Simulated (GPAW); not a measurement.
## Ti chain with two Al atoms in line: current against bias, fitted and tested on a withheld row

System: Ti chain with two Al atoms in line, 14 Ti and 2 Al in the cell. Cell as run: a = 9.000, b = 9.000, c = 36.987 Å, angles 90.0, 90.0, 90.0°, 16 atoms. From the study “Ballistic transport through a Ti chain with two Al atoms in line, cheap and dear”.

Method: GPAW LCAO, PAW setups; Landauer transmission from Green's functions with principal layers (ASE), zero bias; GPAW LCAO, PAW setups; Landauer transmission from Green's functions with principal layers (ASE), zero bias (GPAW 26.7.0). Settings shared by all rows: DZP basis, PBE, grid spacing 0.2 Å, smearing width 0.1 eV, energies (-2, 2, 0.05) eV, broadening 0.0001 eV, 1×1×2 SCF mesh, 10 k-points along the leads, period 11.5 Å, temperature 200 K. The geometry was built from estimated bond lengths and not relaxed, so the numbers describe this model structure. The run had no spin polarisation, so a magnetic state, which chains and small molecules with open shells often have, wasn't tested. The currents use the zero-bias T(E) throughout, which holds only while the bias is small against the distance to the nearest feature.

Current through one cell, from the zero-bias transmission. not self-consistent under bias; the bias window is split evenly.

Computed values, one withheld:

```tsv
bias (V)	current (μA)
0.1	19.5
0.2	38.6
0.5	91.5
1	158.2
1.5	?
2	239.4
```

**Question.** Choose a law, fit it, and give the withheld current (bias = 1.5 V).

**Law.** With a transmission fixed at zero bias and a window split evenly, the current is odd in the bias: the first term is the conductance and the next ones follow the change of the transmission across the window. In symbols, I = c1 V + c3 V³ + c5 V⁵, with current in μA.

**Fit.** Least squares on 5 rows gives c1 = 193.229, c3 = -40.618 and c5 = 5.5589.

```tsv
bias (V)	computed	fit	computed − fit
0.1	19.5	19.28	0.22
0.2	38.6	38.32	0.28
0.5	91.5	91.71	-0.21
1	158.2	158.17	0.03
2	239.4	239.40	0.00
```

In this fit the linear term is a conductance of 2.49 G₀ (G₀ = 77.48 μS).

**Prediction.** At bias = 1.5 V the law predicts 194.97 μA. The computed value is 207.7 μA, 12.73 above the prediction (6.5 % of it). The row lies between fitted rows, so this is an interpolation. The miss is 69 times the rms residual of the fit, 0.18.

So the prediction fails: the law follows the fitted rows but not this one.

The run (GPAW, transmission, PBE, LCAO, Ti7Al, 16 atoms, k-mesh 1×1×2, basis dzp, transverse mesh 1×1) took 3.6 min on 1 thread of Arm Neoverse V1, shared host.

[Logs are printed without paths, hosts, clocks, repeated set-up lines and the standing remarks that a program may print on its own settings, such as how far it seeks lower states.]

[Hosts, paths, dates, database ids (printed as entryN), source tags and the programs' standing remarks are cut or masked in the printed files.]
